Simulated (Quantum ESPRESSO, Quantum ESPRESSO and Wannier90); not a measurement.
**honeycomb InAs sheet capped with F on both sides: spin Hall conductivity from Wannier functions**

How well does honeycomb InAs sheet capped with F on both sides turn a charge current into a spin current?

Main program and level: Quantum ESPRESSO and Wannier90; PBE, plane waves, spinors with spin–orbit coupling; Wannier interpolation.

Most raw output is cut from this account.

### Step 1. Set-up

The cell holds 4 atoms: 1 In, 1 As and 2 F. Cell: a = 4.620 Å, b = 4.620 Å, c = 17.350 Å, α = 90.0°, β = 90.0°, γ = 120.0°. own sheet built from covalent radii, 13 A of vacuum; start for a relaxation. Vacuum lies along c.

 

### Step 2. Coarse relaxation

The built sheet is only a guess, so atoms and in-plane cell are relaxed first, cheaply: no spin–orbit coupling and a coarse mesh. The height of the cell is held.

relax.in

```
&control
  calculation = 'vc-relax', prefix = 'w', outdir = './tmp', pseudo_dir = './pseudo', forc_conv_thr = 2e-03, etot_conv_thr = 1e-5, nstep = 45
/
&system
  ibrav = 0, nat = 4, ntyp = 3
  ecutwfc = 76
  occupations = 'smearing', smearing = 'fd', degauss = 0.003675
/
&electrons
  conv_thr = 1e-09, mixing_beta = 0.4, electron_maxstep = 100
/
&ions
/
&cell
  cell_dofree = '2Dxy', press_conv_thr = 2.0
/
CELL_PARAMETERS angstrom
 4.6195590000 0.0000000000 0.0000000000
 -2.3097790000 4.0006550000 0.0000000000
 0.0000000000 0.0000000000 17.3500000000
ATOMIC_SPECIES
 In 1.0 In.upf
 As 1.0 As.upf
 F 1.0 F.upf
ATOMIC_POSITIONS crystal
 In 0.3333333300 0.6666666700 0.5139769500
 As 0.6666666700 0.3333333300 0.4793948100
 F 0.3333333300 0.6666666700 0.6286743500
 F 0.6666666700 0.3333333300 0.3779538900
K_POINTS automatic
 4 4 1 0 0 0
```

Launch:

```bash
$ OMP_NUM_THREADS=1 mpirun -n 4 pw.x -nk 4 -in relax.in > relax.out
```

Run time: 2 min. Hardware: 4 MPI ranks of Arm Neoverse V2, shared host.

Over 10 geometries the lattice constant goes from 4.620 to 4.571 Å and the thickness between the outer atoms from 4.35 to 4.40 Å; the total force ends at 0.035 eV/Å.

### Step 3. Relaxation

A finer mesh and a tighter force limit carry the relaxation on; a new start also renews the basis for the changed cell.

relax.in

```
&control
  calculation = 'vc-relax', prefix = 'w', outdir = './tmp', pseudo_dir = './pseudo', forc_conv_thr = 4e-04, etot_conv_thr = 1e-5, nstep = 45
/
&system
  ibrav = 0, nat = 4, ntyp = 3
  ecutwfc = 76
  occupations = 'smearing', smearing = 'fd', degauss = 0.003675
/
&electrons
  conv_thr = 1e-09, mixing_beta = 0.4, electron_maxstep = 100
/
&ions
/
&cell
  cell_dofree = '2Dxy', press_conv_thr = 0.5
/
CELL_PARAMETERS angstrom
 4.5707095729 0.0000000000 0.0000000000
 -2.2853547865 3.9583506035 0.0000000000
 0.0000000000 0.0000000000 17.3500000000
ATOMIC_SPECIES
 In 1.0 In.upf
 As 1.0 As.upf
 F 1.0 F.upf
ATOMIC_POSITIONS crystal
 In 0.3333333333 0.6666666667 0.5157356657
 As 0.6666666667 0.3333333333 0.4786808000
 F 0.3333333333 0.6666666667 0.6295049030
 F 0.6666666667 0.3333333333 0.3760786312
K_POINTS automatic
 6 6 1 0 0 0
```

The job ended after 2.4 min (4 MPI ranks; 9.5 min of CPU time).

Over 8 geometries the lattice constant goes from 4.571 to 4.559 Å and the thickness between the outer atoms from 4.40 to 4.40 Å; the total force ends at 0.014 eV/Å.

### Step 4. SCF on spinors

A spin Hall current needs spin–orbit coupling here, so the states are spinors from the start. The run fixes the density and the energy scale for the windows of the Wannier step.

scf.in

```
&control
  calculation = 'scf', prefix = 'w', outdir = './tmp', pseudo_dir = './pseudo'
/
&system
  ibrav = 0, nat = 4, ntyp = 3
  ecutwfc = 71
  occupations = 'smearing', smearing = 'fd', degauss = 0.003675
  nbnd = 55
  noncolin = .true., lspinorb = .true.
/
&electrons
  conv_thr = 1e-09, mixing_beta = 0.4, mixing_mode = 'plain', electron_maxstep = 100
/
CELL_PARAMETERS angstrom
 4.55934604 0.00000000 0.00000000
 -2.27967302 3.94850949 0.00000000
 0.00000000 0.00000000 17.35000000
ATOMIC_SPECIES
 In 1.0 In.upf
 As 1.0 As.upf
 F 1.0 F.upf
ATOMIC_POSITIONS crystal
 In 0.33333333 0.66666667 0.51580365
 As 0.66666667 0.33333333 0.47851679
 F 0.33333333 0.66666667 0.62964467
 F 0.66666667 0.33333333 0.37603489
K_POINTS automatic
 5 5 1 0 0 0
```

Launch:

```bash
$ OMP_NUM_THREADS=1 mpirun -n 4 pw.x -nk 4 -in scf.in > scf.out
```

Run time: 80 s. Hardware: 4 MPI ranks; 5.3 min of CPU time.

Numbers from this step:

* Fermi energy: -3.959 eV

The run, held to time reversal, converged; its Fermi energy lies at -3.96 eV on this program's zero.

### Step 5. States along a path

A path that lies mostly off the mesh serves as the test of the interpolation.

bands.in

```
&control
  calculation = 'bands', prefix = 'w', outdir = './tmp', pseudo_dir = './pseudo', verbosity = 'low'
/
&system
  ibrav = 0, nat = 4, ntyp = 3
  ecutwfc = 71
  occupations = 'smearing', smearing = 'fd', degauss = 0.003675
  nbnd = 55
  noncolin = .true., lspinorb = .true.
/
&electrons
  conv_thr = 1e-09, mixing_beta = 0.4, mixing_mode = 'plain', electron_maxstep = 100, diago_full_acc = .true.
/
CELL_PARAMETERS angstrom
 4.55934604 0.00000000 0.00000000
 -2.27967302 3.94850949 0.00000000
 0.00000000 0.00000000 17.35000000
ATOMIC_SPECIES
 In 1.0 In.upf
 As 1.0 As.upf
 F 1.0 F.upf
ATOMIC_POSITIONS crystal
 In 0.33333333 0.66666667 0.51580365
 As 0.66666667 0.33333333 0.47851679
 F 0.33333333 0.66666667 0.62964467
 F 0.66666667 0.33333333 0.37603489
K_POINTS crystal_b
4
 0.00000000 0.00000000 0.00000000 10
 0.50000000 0.00000000 0.00000000 10
 0.33333333 0.33333333 0.00000000 10
 0.00000000 0.00000000 0.00000000 10
```

Launch:

```bash
$ OMP_NUM_THREADS=1 mpirun -n 4 pw.x -nk 4 -in bands.in > bands.out
```

Wall time 6.4 min (4 MPI ranks); 26 min of CPU time.

### Step 6. States on the Wannier mesh

This interface needs every point of a uniform mesh, without symmetry, and many empty states for the outer window.

nscf.in

```
&control
  calculation = 'nscf', prefix = 'w', outdir = './tmp', pseudo_dir = './pseudo', verbosity = 'low'
/
&system
  ibrav = 0, nat = 4, ntyp = 3
  ecutwfc = 71
  occupations = 'smearing', smearing = 'fd', degauss = 0.003675
  nbnd = 173
  noncolin = .true., lspinorb = .true.
  nosym = .true., noinv = .true.
/
&electrons
  conv_thr = 1e-09, mixing_beta = 0.4, mixing_mode = 'plain', electron_maxstep = 100, diago_full_acc = .true.
/
CELL_PARAMETERS angstrom
 4.55934604 0.00000000 0.00000000
 -2.27967302 3.94850949 0.00000000
 0.00000000 0.00000000 17.35000000
ATOMIC_SPECIES
 In 1.0 In.upf
 As 1.0 As.upf
 F 1.0 F.upf
ATOMIC_POSITIONS crystal
 In 0.33333333 0.66666667 0.51580365
 As 0.66666667 0.33333333 0.47851679
 F 0.33333333 0.66666667 0.62964467
 F 0.66666667 0.33333333 0.37603489
K_POINTS crystal
16
 0.0000000000 0.0000000000 0.0000000000 0.06250000
 0.0000000000 0.2500000000 0.0000000000 0.06250000
 0.0000000000 0.5000000000 0.0000000000 0.06250000
 ... (the rest of the uniform mesh)
```

Launch:

```bash
$ OMP_NUM_THREADS=1 mpirun -n 4 pw.x -nk 4 -in nscf.in > nscf.out
```

Run time: 6.9 min. Hardware: 4 MPI ranks.

The run ended with an error.

### Step 7. What came out

| Quantity | Value |
| --- | --- |
| Hall conductivities | none obtained |

No Hall value is taken from this chain: it ended before the sums over the zone.

[Logs and program files are shortened in this print: banners, set-up blocks, solver, clock and traceback lines can be left out without a mark of their own.]

[Logs are printed without paths, hosts, clocks, repeated set-up lines and the standing remarks that a program may print on its own settings, such as how far it seeks lower states.]

[Hosts, paths, dates, database ids (printed as entryN), source tags and the programs' standing remarks are cut or masked in the printed files.]

[Where a cell is said to come from a database of computed structures, the database is the Materials Project.]

[Lattice constants of own cells that a recipe calls measured were typed without a cited source.]

[This study's Quantum ESPRESSO runs used version 7.5.]
